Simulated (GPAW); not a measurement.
Two runs on SnGeH2 (chair-type functionalised monolayer).

The cell holds 4 atoms: 1 Ge, 1 Sn and 2 H. Cell: a = 4.275 Å, b = 4.275 Å, c = 15.000 Å, α = 90.0°, β = 90.0°, γ = 120.0°. Vacuum lies along c.

```
Ge Sn H
1.0
     4.27505    0.00000    0.00000
    -2.13753    3.70231    0.00000
     0.00000    0.00000   15.00000
Ge Sn H
1 1 2
Direct
  0.33333 0.66667 0.53157
  0.66667 0.33333 0.47993
  0.33333 0.66667 0.63530
  0.66667 0.33333 0.36557
```

The structure was relaxed with LDA. The runs that relaxed it are not among those shown.

The first (GPAW, one-shot HSE06 on LDA, PAW, 6×6×1 mesh, static) moved the gap on the mesh from 0.85 eV to 1.53 eV.

**Question.** What gap does the second give (GPAW, G0W0 on LDA, extrapolated in the cutoff, PAW, 6×6×1 mesh, screening to 60 eV, full frequency, Hilbert transform)?

2.09 eV, that is +0.56 eV from the first. The hybrid holds a fixed share of exchange, while G0W0 computes the screening of this system.

These stock PAW sets were not made for GW; the filled d or f shell of Ge lies in the frozen core, which bears on start and correction.

In the G0W0, extrapolated in the cutoff run levels were corrected at 1 k point alone, so a gap called «on the mesh» is the least over those, and an edge elsewhere would be missed.

Measured cost of this study's runs, whether or not they are used above (GPAW, SnGeH2, 4 atoms, cutoff 600 eV), all on 4 MPI ranks of Arm Neoverse V2, shared host:

| run | level | k-mesh | bands | screening cutoff | frequencies | wall time |
| --- | --- | --- | --- | --- | --- | --- |
| SCF | LDA | 9×9×1 | – | – | – | 8.5 s |
| states at fixed density | LDA | 6×6×1 | 260 | – | – | 3 min |
| hybrid levels | HSE06 on LDA | 6×6×1 | – | – | – | 3.4 s |
| G0W0 | LDA | 6×6×1 | – | 60 eV | full frequency | 3.2 min |

Each time is that of one step. Some steps read the files of earlier runs, which need not all be listed here.

[Paths, hosts, dates, memory and timing lines, banners, echoed tables and standing remarks are left out of the program output.]

[Logs are printed without paths, hosts, clocks, repeated set-up lines and the standing remarks that a program may print on its own settings, such as how far it seeks lower states.]

[Runs of the session that timed out or met a known fault of the program may be left out.]

[Hosts, paths, dates, database ids (printed as entryN), source tags and the programs' standing remarks are cut or masked in the printed files.]
